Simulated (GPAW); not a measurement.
# Y2COS MXene monolayer in an electric field, part 3 of 3

Aim: the dipole that a field along the normal induces in Y2COS MXene monolayer.

GPAW 26.7.0; GPAW, PAW setups; layer in a repeated cell with vacuum, relaxation of atoms and in-plane cell (the session's first sound run).

So far. Step 9 (Field on): The dipole is now 0.188 e Å, against 0.10 in the run without a field.

**10. Field on**

Level of this step: GPAW, PAW setups; slab in vacuum (GPAW).

Contents of run.py:

```python
import json
import numpy as np
from ase import Atoms
from gpaw import GPAW, PW
from gpaw.external import ConstantElectricField

slab = Atoms(
    ['S', 'Y', 'C', 'Y', 'O'],
    positions=[
        [-0.00000, 2.08332, 9.00000],
        [1.80420, 1.04165, 10.63945],
        [0.00000, 0.00000, 12.01951],
        [-0.00000, 2.08332, 13.82402],
        [1.80420, 1.04165, 14.50796]],
    cell=[[3.6084, -0.0, 0.0], [-1.8042, 3.12497, 0.0], [0.0, 0.0, 23.508]],
    pbc=[True, True, False])

slab.calc = GPAW(mode=PW(500), xc='PBE', kpts={'size': (9, 9, 1), 'gamma': True},
                 occupations={'name': 'fermi-dirac', 'width': 0.05}, nbands='160%',
                 convergence={'density': 1e-05}, maxiter=200,
                 poissonsolver={'dipolelayer': 'xy'},
                 external=ConstantElectricField(0.3, [0, 0, 1]),
                 symmetry={'tolerance': 1e-3}, txt='slab.txt')
result = {}
energy = slab.get_potential_energy()
fermi = slab.calc.get_fermi_level()
v = slab.calc.get_electrostatic_potential().mean((0, 1)) - fermi
n = slab.calc.get_pseudo_density().mean((0, 1))
L = slab.cell[2, 2]
z = np.arange(len(v)) * L / len(v)
low, high = slab.positions[:, 2].min(), slab.positions[:, 2].max()
below, above = np.interp([low - 6.8, high + 6.8], z, v)
slopes = [np.interp(x, z, np.gradient(v, z)) for x in (low - 6.8, high + 6.8)]
eps = np.array([[slab.calc.get_eigenvalues(k, s) for k in range(len(slab.calc.get_ibz_k_points()))]
                for s in range(slab.calc.get_number_of_spins())]) - fermi
top, bottom = eps[eps < 0].max(), eps[eps > 0].min()
dipole = slab.get_dipole_moment()[2]
print(f'energy {energy:.4f} eV, Fermi level {fermi:.4f} eV, dipole {dipole:.5f} e A')
print(f'potential 6.8 A off the faces, from the Fermi level: lower {below:.4f} eV, upper {above:.4f} eV')
print(f'slope of the potential there: lower {slopes[0]:.5f}, upper {slopes[1]:.5f} eV/A')
print(f'nearest levels on the mesh: {top:.4f} and {bottom:.4f} eV')
print('magnetic moment', round(slab.get_magnetic_moment(), 3))
result.update(energy=energy, fermi=fermi, dipole=dipole, below=below, above=above, slopes=slopes, edges=[top, bottom],
              z=z.tolist(), v=v.tolist(), n=n.tolist(), positions=slab.positions.tolist(),
              forces=slab.get_forces(apply_constraint=False).tolist(), moments=slab.get_magnetic_moments().tolist())
json.dump(result, open('result.json', 'w'))
```

On the command line:

```bash
$ OMP_NUM_THREADS=1 OPENBLAS_NUM_THREADS=1 python run.py
```

The program printed:

```text
energy -33.7334 eV, Fermi level -2.0958 eV, dipole 0.23091 e A
potential 6.8 A off the faces, from the Fermi level: lower 7.9107 eV, upper 4.2049 eV
slope of the potential there: lower -0.00019, upper 0.00045 eV/A
nearest levels on the mesh: -0.0018 and 0.1635 eV
magnetic moment 0.0
```

It took 2.9 min on 1 thread of Arm Neoverse V1, shared host; peak memory 0.48 GiB.

The electrostatic potential energy of an electron (without an applied field's), less the Fermi level, planar mean by z:

```
z (Å)  electrostatic potential energy of an electron (without an applied field's), less the Fermi level, planar mean (eV)
  0.0                                                                                                                6.06
  0.5                                                                                                                7.91
  1.0                                                                                                                7.91
  1.5                                                                                                                7.91
  2.0                                                                                                                7.91
  2.5                                                                                                                7.91
  3.0                                                                                                                7.91
  3.5                                                                                                                7.91
  4.0                                                                                                                7.91
  4.5                                                                                                                7.91
  5.0                                                                                                                7.91
  5.5                                                                                                                7.91
  6.0                                                                                                                7.91
  6.5                                                                                                                7.89
  7.0                                                                                                                7.84
  7.5                                                                                                                7.55
  8.0                                                                                                                6.16
  8.5                                                                                                             -0.0109
  9.0                                                                                                               -11.6
  9.5                                                                                                               -3.45
 10.0                                                                                                               -4.65
 10.5                                                                                                               -14.6
 11.0                                                                                                               -10.6
 11.5                                                                                                               -3.09
 12.0                                                                                                               -6.30
 12.5                                                                                                              -0.436
 13.0                                                                                                               -2.12
 13.5                                                                                                               -12.2
 14.0                                                                                                               -16.6
 14.5                                                                                                               -12.8
 15.0                                                                                                              -0.435
 15.5                                                                                                                3.31
 16.0                                                                                                                4.02
 16.5                                                                                                                4.16
 17.0                                                                                                                4.19
 17.5                                                                                                                4.20
 18.0                                                                                                                4.20
 18.5                                                                                                                4.20
 19.0                                                                                                                4.20
 19.5                                                                                                                4.20
 20.0                                                                                                                4.20
 20.5                                                                                                                4.20
 21.0                                                                                                                4.20
 21.5                                                                                                                4.20
 22.0                                                                                                                4.20
 22.5                                                                                                                4.21
 23.0                                                                                                                4.21
```

The dipole is now 0.231 e Å, against 0.10 in the run without a field.

**11. The series**

The members are put on one axis.

This step: induced dipole against applied field (GPAW 26.7.0).

Dipole along the normal against field:

```
field (V/Å)  dipole along the normal (e·Å)
     -0.200                         0.0152
     -0.100                         0.0584
     -0.050                         0.0800
      0.000                          0.102
      0.050                          0.123
      0.100                          0.145
      0.200                          0.188
      0.300                          0.231
```

**12. What came out**

- work function, upper and lower face: 5.175 and 6.805 eV
- dipole along the normal: 0.102 e Å
- induced dipole per field: 0.431 e Å per V/Å
- out-of-plane polarisability per area, α/(ε0 A): 6.92 Å

What this shows: The field induces 0.431 e Å per V/Å, a polarisable thickness α/(ε0 A) of 6.92 Å beside 5.51 Å between the outermost nuclei. A perfect conductor would give the distance between its two image planes; a dielectric of thickness t gives t(1 - 1/ε). The two faces differ by 1.6 eV, the step that the slab's dipole makes (e p/(ε0 A) gives 1.6 eV), so the dipole layer is needed. The induced dipole is linear in the field over this range. The starting lattice was a guess from atomic radii; the relaxation moved it by 4 %. The relaxation of atoms and cell ran in a fully periodic cell without the dipole layer, so the atoms of this polar layer felt a small spurious field. The layer's cell and atoms come from the relaxation; spin-orbit coupling and temperature are left out.

[Logs are printed without paths, hosts, clocks, repeated set-up lines and the standing remarks that a program may print on its own settings, such as how far it seeks lower states.]

[Hosts, paths, dates, database ids (printed as entryN), source tags and the programs' standing remarks are cut or masked in the printed files.]
